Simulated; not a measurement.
# Simulated STM of Ag(110)-(1x3)-O, hollow site, part 2 of 3

Wanted: filled- and empty-state images of Ag(110)-(1x3)-O, hollow site.

Plane-wave DFT, PBEsol, built-in PAW (the session's first sound run).

So far, work function, upper face (eV): step 2 (relaxing the slab) 5.04.

## Step 3: Images and spectra

This step: plane-wave DFT, PBEsol, built-in PAW; Tersoff-Hamann images.

In the Tersoff-Hamann model the current follows the density of the states between the Fermi level and the bias, at the tip's place. That density is a faint tail, so the mesh is dense, empty bands are added and converged tightly, and narrow windows give the spectrum.

input.yaml

```yaml
crystal:
  lattice:
    - [12.27, 0.0, 0.0]
    - [0.0, 2.8920667351, 0.0]
    - [0.0, 0.0, 23.2841334701]
  atoms:
    - { symbol: Ag, position: [1.7e-09, 0.0, 0.3650554577] }
    - { symbol: Ag, position: [0.3333333317, 0.0, 0.3650554577] }
    - { symbol: Ag, position: [0.6666666667, 0.0, 0.3650554577] }
    - { symbol: Ag, position: [0.1666666667, 0.5, 0.4271592662] }
    - { symbol: Ag, position: [0.5000000017, 0.5, 0.4271592662] }
    - { symbol: Ag, position: [0.8333333317, 0.5, 0.4271592662] }
    - { symbol: Ag, position: [-0.0049249435, 0.0, 0.4880461375] }
    - { symbol: Ag, position: [0.3382582769, 0.0, 0.4880461375] }
    - { symbol: Ag, position: [0.6666666667, 0.0, 0.4884560279] }
    - { symbol: Ag, position: [0.1666666667, 0.5, 0.5405711849] }
    - { symbol: Ag, position: [0.4889551044, 0.5, 0.5580934463] }
    - { symbol: Ag, position: [0.8443782289, 0.5, 0.5580934463] }
    - { symbol: Ag, position: [0.0221910714, 0.0, 0.6135911382] }
    - { symbol: Ag, position: [0.311142262, 0.0, 0.6135911382] }
    - { symbol: Ag, position: [0.6666666667, 0.0, 0.6053224326] }
    - { symbol: O, position: [0.1666666667, 0.5, 0.6342676089] }
kpoints:
  mp_grid: { grid: [6, 20, 1] }
hamiltonian:
  xc: pbesol
scf:
  occupations: { method: fermi_dirac, width: 0.05 }
  convergence: { dr2_threshold: 1.0e-09 }
  n_extra_bands: 31
efield:
  axis: 3
  dipole_correction: true
  ramp_position: 0.97
  ramp_width: 0.06
output:
  band_densities:
    - { e_range: [-0.1, 0] }
    - { e_range: [-0.5, 0] }
    - { e_range: [-1.0, 0] }
    - { e_range: [0, 0.1] }
    - { e_range: [0, 0.5] }
    - { e_range: [0, 1.0] }
    - { e_range: [-2.0, -1.8] }
    - { e_range: [-1.8, -1.6] }
    - { e_range: [-1.6, -1.4] }
    - { e_range: [-1.4, -1.2] }
    - { e_range: [-1.2, -1.0] }
    - { e_range: [-1.0, -0.8] }
    - { e_range: [-0.8, -0.6] }
    - { e_range: [-0.6, -0.4] }
    - { e_range: [-0.4, -0.2] }
    - { e_range: [-0.2, 0.0] }
    - { e_range: [0.0, 0.2] }
    - { e_range: [0.2, 0.4] }
    - { e_range: [0.4, 0.6] }
    - { e_range: [0.6, 0.8] }
    - { e_range: [0.8, 1.0] }
    - { e_range: [1.0, 1.2] }
    - { e_range: [1.2, 1.4] }
    - { e_range: [1.4, 1.6] }
    - { e_range: [1.6, 1.8] }
    - { e_range: [1.8, 2.0] }
  band_residual_tolerance: 0.0001
  dos: { projected: true, e_range: [-5, 4] }
  write_potential: true
  write_density: true
  volumetric_format: npy
```

Started as:

```console
> dft run input.yaml --threads 4 --pin off --max-ram 12288MiB --backend cpu --events-out ev --progress --plain --runs-dir out
```

Numbers of over 12 decimals in the logs are rounded to 6 here.

What it wrote:

```text
[...]
Crystal: 16 atoms, lattice volume = 826.253 Å³
Basis set: ecut = 420 eV, 16097 PW (Γ)
Bands: 177, of which v1, the nominal top of the filled ones, is band 146 counted from 1 (145 counted from 0)
Symmetry: 4 space group operations
[...]
k-points: 44 of 120
[...]
SCF iter   1: F=—  HF=-113387.045496 eV  |F-HF|=—  |Δ(HF+E_count)|=         —  Δρ=8.18e-3  dr2=8.44e-1  ethr=1.77e-3  p=-0.154 e·Å  D=-3.37e-2 V/Å  ΔV_dip=0.78 eV  dr2_dipole=8.93e-2  V_vac-E_F(+/−)=5.00/4.21 eV  ⟨swp⟩=7.3  Hψ=31755  notcnv=0  defer=545
[...]
SCF iter  11: F=-113386.975128 eV  HF=-113386.975128 eV  |F-HF|=5.68e-10  |Δ(HF+E_count)|=   3.32e-8  Δρ=2.08e-7  dr2=3.36e-10  ethr=1.00e-12  p=-0.136 e·Å  D=-2.99e-2 V/Å  ΔV_dip=0.70 eV  dr2_dipole=6.23e-12  V_vac-E_F(+/−)=5.06/4.37 eV  ⟨swp⟩=21.7  Hψ=38647  notcnv=0
SCF 1 converged in 11 iterations: F = -113386.975128 eV  dr2 = 3.36e-10
[...]
SCF converged after 11 iterations
Free energy (F): -113386.975128 eV
[...]
Internal energy: -113386.926300 eV  (E = F + TS)
E sigma→0 (E₀):  -113386.950714 eV
Entropy (-TS):   -0.048828 eV (-3.052 meV/atom)
Fermi energy:    2.134578 eV
Dipole field:    D = -0.029883 V/Å  (p = -0.136449 e·Å, saw-weighted, corrected)
Work function:   Φ+ = 5.0623 eV   Φ− = 4.3665 eV
[...]
--- Band table (eV; the first three rows and the last of 44) ---
  k-point 0: bands = [... 142 lower, -0.1295, 0.8797, 0.9486, 1.0376, 1.3043, 1.7200, 2.1657, 2.1754, ... 27 higher]
  k-point 1: bands = [... 142 lower, 0.0186, 0.9702, 0.9810, 1.0960, 1.3980, 1.8115, 2.0682, 2.2598, ... 27 higher]
  k-point 2: bands = [... 142 lower, 0.3152, 1.0595, 1.2071, 1.2656, 1.6484, 1.8499, 2.0601, 2.4770, ... 27 higher]
  k-point 43: bands = [... 142 lower, 2.2615, 2.9772, 3.0544, 3.3157, 3.6443, 3.7339, 3.9774, 4.7752, ... 27 higher]
--- Band densities, each state counted as filled ---
  window                                       electrons  max residual (eV)  cut levels
  e_range: [-0.1, 0]                            0.966667             3.4e-6           0
  e_range: [-0.5, 0]                            2.766667             3.4e-6           0
  e_range: [-1, 0]                              6.300000             3.4e-6           0
  e_range: [0, 0.1]                             0.383333             8.7e-6           0
  e_range: [0, 0.5]                             2.316667             3.7e-5           0
  e_range: [0, 1]                               4.166667             4.7e-5           0
  e_range: [-2, -1.8]                           1.200000             1.3e-6           0
  e_range: [-1.8, -1.6]                         1.033333             1.4e-6           0
  e_range: [-1.6, -1.4]                         0.800000             1.4e-6           0
  e_range: [-1.4, -1.2]                         1.066667             1.1e-6           0
  e_range: [-1.2, -1]                           1.333333             1.1e-6           0
  e_range: [-1, -0.8]                           1.633333             1.1e-6           0
  e_range: [-0.8, -0.6]                         1.333333             1.1e-6           0
  e_range: [-0.6, -0.4]                         1.116667             2.0e-6           0
  e_range: [-0.4, -0.2]                         1.016667             1.8e-6           0
  e_range: [-0.2, 0]                            1.200000             3.4e-6           0
  e_range: [0, 0.2]                             0.783333             3.0e-5           0
  e_range: [0.2, 0.4]                           1.033333             3.7e-5           0
  e_range: [0.4, 0.6]                           0.633333             4.2e-5           0
  e_range: [0.6, 0.8]                           0.700000             4.4e-5           0
  e_range: [0.8, 1]                             1.016667             4.7e-5           0
  e_range: [1, 1.2]                             1.166667             4.9e-5           0
  e_range: [1.2, 1.4]                           1.050000             3.6e-5           0
  e_range: [1.4, 1.6]                           0.833333             3.0e-5           0
  e_range: [1.6, 1.8]                           1.050000             3.4e-5           0
  e_range: [1.8, 2]                             1.133333             2.7e-5           0
```

Run time: 6.2 min. Hardware: 4 threads of Arm Neoverse V1, shared host; peak memory 7.3 GiB.

In the SCF lines HF is the Harris–Foulkes energy and dr2 the Hartree energy of the density residual, in eV; the loop may stop once dr2 is under the threshold and the program's other checks hold. Hψ counts applications of the Hamiltonian.

This step gave:

```
energy at zero smearing        : -113386.9507 eV
work function, upper face      : 5.062 eV
work function, lower face      : 4.366 eV
dipole along the normal        : -0.1364 e·Å
decay constant at -0.1 V       : 1.262 Å⁻¹
decay constant at -0.5 V       : 1.251 Å⁻¹
decay constant at -1 V         : 1.276 Å⁻¹
decay constant at +0.1 V       : 1.243 Å⁻¹
decay constant at +0.5 V       : 1.243 Å⁻¹
decay constant at +1 V         : 1.218 Å⁻¹
step between the vacuum levels : 0.6958 eV
```

Tip height over the top atom over a1 and a2. Constant current at the density 1.260e-05 e/Å^3, sample bias +0.5 V.

Values in Å, 12 rows by 16 columns, each cell a mean:
```
3.08 2.97 2.84 2.85 2.99 3.08 3.07 2.97 2.92 2.99 3.07 3.07 2.98 2.92 2.99 3.08
3.08 2.97 2.86 2.87 2.99 3.08 3.07 2.97 2.91 2.99 3.07 3.06 2.98 2.92 2.98 3.07
3.07 2.98 2.89 2.90 3.00 3.07 3.06 2.96 2.91 2.99 3.07 3.06 2.97 2.91 2.97 3.07
3.07 2.99 2.92 2.93 3.00 3.07 3.05 2.95 2.90 2.98 3.06 3.05 2.97 2.90 2.97 3.06
3.06 3.00 2.94 2.94 3.01 3.07 3.04 2.95 2.90 2.98 3.06 3.05 2.96 2.90 2.96 3.05
3.06 3.00 2.95 2.95 3.01 3.06 3.04 2.95 2.90 2.98 3.06 3.05 2.96 2.90 2.96 3.05
3.06 3.00 2.94 2.95 3.01 3.06 3.04 2.95 2.90 2.98 3.06 3.05 2.96 2.90 2.96 3.05
3.07 2.99 2.93 2.93 3.01 3.07 3.05 2.95 2.90 2.98 3.06 3.05 2.97 2.90 2.96 3.06
3.07 2.99 2.90 2.91 3.00 3.07 3.06 2.96 2.91 2.99 3.06 3.06 2.97 2.91 2.97 3.06
3.07 2.98 2.87 2.88 2.99 3.08 3.06 2.97 2.91 2.99 3.07 3.06 2.98 2.91 2.98 3.07
3.08 2.97 2.84 2.86 2.99 3.08 3.07 2.97 2.92 2.99 3.07 3.06 2.98 2.92 2.98 3.08
3.08 2.97 2.83 2.84 2.99 3.08 3.07 2.98 2.92 3.00 3.07 3.07 2.98 2.92 2.99 3.08
```
Columns: a1 from 0 to 0.967; rows upwards: a2 from 0 to 0.95.

Tip height over the top atom over a1 and a2. Constant current at the density 3.062e-07 e/Å^3, sample bias +0.5 V.

Values in Å, 12 rows by 16 columns, each cell a mean:
```
4.57 4.52 4.46 4.47 4.52 4.57 4.55 4.49 4.44 4.46 4.50 4.49 4.45 4.44 4.49 4.56
4.57 4.52 4.46 4.47 4.53 4.57 4.55 4.49 4.43 4.46 4.50 4.49 4.45 4.44 4.49 4.56
4.56 4.52 4.47 4.47 4.53 4.57 4.55 4.48 4.43 4.46 4.49 4.49 4.45 4.44 4.49 4.56
4.57 4.52 4.47 4.48 4.53 4.57 4.55 4.48 4.43 4.45 4.49 4.49 4.45 4.43 4.49 4.55
4.56 4.52 4.48 4.48 4.53 4.57 4.55 4.48 4.43 4.45 4.49 4.49 4.45 4.43 4.49 4.55
4.56 4.52 4.48 4.48 4.53 4.57 4.55 4.48 4.43 4.45 4.49 4.49 4.45 4.43 4.49 4.55
4.56 4.52 4.48 4.48 4.53 4.57 4.55 4.48 4.43 4.45 4.49 4.49 4.45 4.43 4.49 4.55
4.56 4.52 4.48 4.48 4.53 4.57 4.55 4.48 4.43 4.45 4.49 4.49 4.45 4.43 4.49 4.55
4.57 4.52 4.47 4.48 4.53 4.57 4.55 4.48 4.43 4.46 4.49 4.49 4.45 4.44 4.49 4.55
4.57 4.52 4.47 4.47 4.53 4.57 4.55 4.48 4.43 4.46 4.49 4.49 4.45 4.44 4.49 4.56
4.57 4.52 4.46 4.47 4.53 4.57 4.55 4.49 4.43 4.46 4.50 4.49 4.45 4.44 4.49 4.56
4.57 4.52 4.46 4.47 4.52 4.57 4.55 4.49 4.44 4.46 4.50 4.49 4.45 4.44 4.50 4.56
```
Columns: a1 from 0 to 0.967; rows upwards: a2 from 0 to 0.95.

Tip height over the top atom over a1 and a2. Constant current at the density 2.509e-05 e/Å^3, sample bias +1 V.

Ten even steps from '0' (2.87 Å) to '9' (3.10 Å):
```
997421247999752113577753112579
997421247999752113577753112579
997532357999742113577753112479
987533357899742013577753102479
987543457898741013577753101478
987644467898641013567653101468
987654567898641013567653101468
987655567898631002567652001368
887655567888631002567652001368
887655567888631002567652001368
887655567888631002567652001368
987655567898631002567652001368
987654567898641013567653101468
987644467898641013567653101468
987543457898741013577753101478
987533357899742013577753102479
997532357999742113577753112479
997421247999752113577753112579
997421247999752113577753112579
997421247999752113577753112579
```
Columns: a1 from 0 to 0.967; rows upwards: a2 from 0 to 0.95.

Tip height over the top atom over a1 and a2. Constant current at the density 8.499e-08 e/Å^3, sample bias -0.1 V.

Ten even steps from '0' (4.45 Å) to '9' (4.58 Å):
```
443110113444310024799974200134
443210123444310024799974200134
443211123444210024799974200124
443211123443210024799974200123
443211123443210024799974200123
443222223443210024799974200123
443322233443210014799974100123
443322233443210014789874100123
443322233443200014789874100023
443322233443200014789874100023
443322233443200014789874100023
443322233443210014789874100123
443322233443210014799974100123
443222223443210024799974200123
443211123443210024799974200123
443211123443210024799974200123
443211123444210024799974200124
443210123444310024799974200134
443110113444310024799974200134
443100013444310024799974200134
```
Columns: a1 from 0 to 0.967; rows upwards: a2 from 0 to 0.95.

Density over a1 and a2. Constant height 4.5 Å over the top atom, sample bias -1 V.

Values in units of 1e-6 e/Å³, 12 rows by 16 columns, each cell a mean:
```
1.2 1.3 1.3 1.3 1.3 1.1 1.0 0.8 0.7 0.8 0.8 0.8 0.8 0.8 0.8 1.0
1.2 1.3 1.4 1.4 1.3 1.1 1.0 0.8 0.7 0.8 0.8 0.8 0.8 0.7 0.8 1.0
1.2 1.3 1.4 1.4 1.3 1.1 1.0 0.8 0.7 0.8 0.8 0.8 0.8 0.7 0.8 1.0
1.2 1.3 1.4 1.4 1.3 1.1 1.0 0.8 0.7 0.8 0.8 0.8 0.8 0.7 0.8 1.0
1.2 1.3 1.4 1.4 1.3 1.1 1.0 0.8 0.7 0.8 0.8 0.8 0.8 0.7 0.8 1.0
1.2 1.3 1.4 1.4 1.3 1.1 1.0 0.8 0.7 0.8 0.8 0.8 0.8 0.7 0.8 1.0
1.2 1.3 1.4 1.4 1.3 1.1 1.0 0.8 0.7 0.8 0.8 0.8 0.8 0.7 0.8 1.0
1.2 1.3 1.4 1.4 1.3 1.1 1.0 0.8 0.7 0.8 0.8 0.8 0.8 0.7 0.8 1.0
1.2 1.3 1.4 1.4 1.3 1.1 1.0 0.8 0.7 0.8 0.8 0.8 0.8 0.7 0.8 1.0
1.2 1.3 1.4 1.4 1.3 1.1 1.0 0.8 0.7 0.8 0.8 0.8 0.8 0.7 0.8 1.0
1.2 1.3 1.3 1.3 1.3 1.1 1.0 0.8 0.7 0.8 0.8 0.8 0.8 0.8 0.8 1.0
1.2 1.3 1.3 1.3 1.3 1.1 1.0 0.8 0.7 0.8 0.8 0.8 0.8 0.8 0.8 1.0
```
Columns: a1 from 0 to 0.967; rows upwards: a2 from 0 to 0.95.

Local density of states 4 A over the top atom against energy, zero at the Fermi level; values in e/(Å³ eV):

```
energy (eV)  mean over the cell  over O (atom 16)  over Ag (atom 13)
      -1.90              4.2e-7            2.2e-7             7.9e-7
      -1.70              5.4e-7            2.6e-7             8.9e-7
      -1.50              5.0e-7            4.5e-7             8.0e-7
      -1.30              1.2e-6            1.8e-6             1.5e-6
      -1.10              4.0e-6            6.1e-6             3.6e-6
      -0.90              4.7e-6            7.0e-6             4.5e-6
      -0.70              3.7e-6            7.6e-6             3.9e-6
      -0.50              3.2e-6            4.9e-6             3.8e-6
      -0.30              4.2e-6            5.6e-6             5.4e-6
      -0.10              2.0e-6            2.5e-6             2.4e-6
      -0.05              3.0e-6            2.9e-6             3.1e-6
       0.05              2.1e-6            1.9e-6             2.9e-6
       0.10              1.7e-6            1.9e-6             2.1e-6
       0.30              2.8e-6            2.3e-6             3.6e-6
       0.50              1.4e-6            1.4e-6             1.5e-6
       0.70              1.8e-6            1.8e-6             2.3e-6
       0.90              3.4e-6            4.7e-6             4.3e-6
       1.10              2.5e-5            5.0e-6             1.1e-5
       1.30              1.9e-5            2.8e-6             9.2e-6
       1.50              1.0e-5            3.7e-6             5.4e-6
       1.70              2.2e-5            8.1e-6             1.9e-5
       1.90              1.9e-5            6.7e-6             2.2e-5
```

States from 0 to 0.5 eV. The planar mean of the window's density by height over the top atom:

```
height over the top atom (Å)  planar mean of the window's density (e/Å³)
                        1.50                                      4.4e-4
                        1.75                                      2.5e-4
                        2.00                                      1.4e-4
                        2.25                                      7.7e-5
                        2.50                                      4.2e-5
                        2.75                                      2.3e-5
                        3.00                                      1.3e-5
                        3.25                                      6.8e-6
                        3.50                                      3.7e-6
                        3.75                                      2.0e-6
                        4.00                                      1.1e-6
                        4.25                                      5.7e-7
                        4.50                                      3.1e-7
                        4.75                                      1.6e-7
                        5.00                                      8.8e-8
                        5.25                                      4.7e-8
                        5.50                                      2.5e-8
                        5.75                                      1.3e-8
                        6.00                                      7.2e-9
                        6.25                                      3.9e-9
                        6.50                                      2.1e-9
                        6.75                                      1.2e-9
                        7.00                                     6.9e-10
```

Projected DOS per atom over height of the atomic layer and energy from the Fermi level. Layers: Ag3 Ag3 Ag3 Ag3 Ag3 O from below.

Ten even steps from '0' (0.06 states/eV) to '9' (4.79 states/eV), each cell a mean:
```
000000
000000
000000
000000
000000
000000
000000
000000
000000
000001
000002
000003
000003
000002
000001
000010
455690
975670
946570
855560
766751
574631
```
Columns: height of the atomic layer (Å) from 8.5 to 14.8 (not evenly spaced); rows upwards: energy from the Fermi level (eV) from -4.97 to 3.92.

Band density in the ca plane at fractional y = 0.500, with atoms of Ag and O within 0.2 Å of it.

Ten steps, logarithmic in the rise over the least value, from '0' (0.00 Å⁻³) to '9' (0.14 Å⁻³), each cell a mean:
```
00122222111112221111111100000000000000000000
00112222111222222222211100000000000000000000
00011121222222212332221100000000000000000000
00011111255312212453221100000000000000000000
00011111244222211332221100000000000000000000
00011111112222211111221110000000000000000000
00112221111122211111222110000000000000000000
00112222111112211112222211000000000000000000
00112221111122211112222211000000000000000000
00111221111222211111222110000000000000000000
00011111222222211121121100000000000000000000
00001111255312212443221100000000000000000000
00011111244322212453221100000000000000000000
00111222122222222222221100000000000000000000
00112222111122222211111100000000000000000000
01122222111112221111111100000000000000000000
00122222111112211100010000000000000000000000
00112222111122211110001110000000000000000000
00011122222222223320035642000000000000000000
00001122355312345541159963100000000000000000
00011122244312334431158862100000000000000000
00011222122222222210013431000000000000000000
00112222111112211100000100000000000000000000
00122222111112211111111100000000000000000000
```
Columns run along c (16.0 Å, from fractional 0.28 to 0.97 of the cell), rows up along a (12.3 Å). Atoms in or near the plane, at fractional coordinates: Ag at (0.43, 0.17), Ag at (0.43, 0.50), Ag at (0.43, 0.83), Ag at (0.54, 0.17), Ag at (0.56, 0.49), Ag at (0.56, 0.84), O at (0.63, 0.17).

Band density in the ca plane at fractional y = 0.500, with atoms of Ag and O within 0.2 Å of it.

Ten steps, logarithmic in the rise over the least value, from '0' (0.00 Å⁻³) to '9' (0.40 Å⁻³), each cell a mean:
```
00122222111112221111111110000000000000000000
00112222111122222222221110000000000000000000
00011221222222211332221110000000000000000000
00011121245212212453221100000000000000000000
00011122244222211332221100000000000000000000
00111222222222211111221110000000000000000000
00112222111111111111222110000000000000000000
00112222111111111111222110000000000000000000
00112222111111111111222110000000000000000000
00112222211222111111222110000000000000000000
00011222222222211222221110000000000000000000
00011121245212211343221100000000000000000000
00011121244212212453221100000000000000000000
00111222122222211222221110000000000000000000
00112222111112221112221110000000000000000000
01122222111112211111111110000000000000000000
00122222111112211111111110000000000000000000
00112222111122211110001211000000000000000000
00011222222222223321135642100000000000000000
00011122355312356652269974100000000000000000
00011122244312345542268863100000000000000000
00011222222222222210023432100000000000000000
00112222111112211110001111000000000000000000
00122222111112211111111110000000000000000000
```
Columns run along c (16.0 Å, from fractional 0.28 to 0.97 of the cell), rows up along a (12.3 Å). Atoms in or near the plane, at fractional coordinates: Ag at (0.43, 0.17), Ag at (0.43, 0.50), Ag at (0.43, 0.83), Ag at (0.54, 0.17), Ag at (0.56, 0.49), Ag at (0.56, 0.84), O at (0.63, 0.17).

Band density in the ca plane at fractional y = 0.500, with atoms of Ag and O within 0.2 Å of it.

Ten steps, logarithmic in the rise over the least value, from '0' (0.0 Å⁻³) to '9' (1.2 Å⁻³), each cell a mean:
```
00111111111111111111111110000000000000000000
00011111111111111111111100000000000000000000
00001111122111111222111100000000000000000000
00001111244211101342111100000000000000000000
00001111233211111232111100000000000000000000
00011111111111111111111100000000000000000000
00111111111111111111111110000000000000000000
00111111100111111111111110000000000000000000
00111111111111111111111110000000000000000000
00011111111111111111111110000000000000000000
00001111122111111111111100000000000000000000
00001111244211111342111100000000000000000000
00001111233211111342111100000000000000000000
00011111111111111121111100000000000000000000
00111111111111111111111100000000000000000000
00111111110111111111111110000000000000000000
00111111111111111000011100000000000000000000
00011111111111111110011111000000000000000000
00011111122112223321245553100000000000000000
00001112244312466663379985210000000000000000
00001111233212345552368874210000000000000000
00011111111111112210123332100000000000000000
00111111111111111100001111000000000000000000
00111111110111111000111110000000000000000000
```
Columns run along c (16.0 Å, from fractional 0.28 to 0.97 of the cell), rows up along a (12.3 Å). Atoms in or near the plane, at fractional coordinates: Ag at (0.43, 0.17), Ag at (0.43, 0.50), Ag at (0.43, 0.83), Ag at (0.54, 0.17), Ag at (0.56, 0.49), Ag at (0.56, 0.84), O at (0.63, 0.17).

By hand: a state at energy E under a flat barrier decays with κ = 0.512 √(barrier in eV) Å⁻¹. For the window at +0.1 V the mean barrier is 5.06 − (+0.05) = 5.01 eV, so κ = 1.15 Å⁻¹ for states at the zone centre; the fit gives 1.24 Å⁻¹. It is larger, as for states with momentum along the surface, which decay faster.

Over the biases and setpoints the corrugation runs from 0.13 to 0.45 Å.

[end of part 2 of 3]

[Logs are printed without paths, hosts, clocks, repeated set-up lines and the standing remarks that a program may print on its own settings, such as how far it seeks lower states.]

[Hosts, paths, dates, database ids (printed as entryN), source tags and the programs' standing remarks are cut or masked in the printed files.]
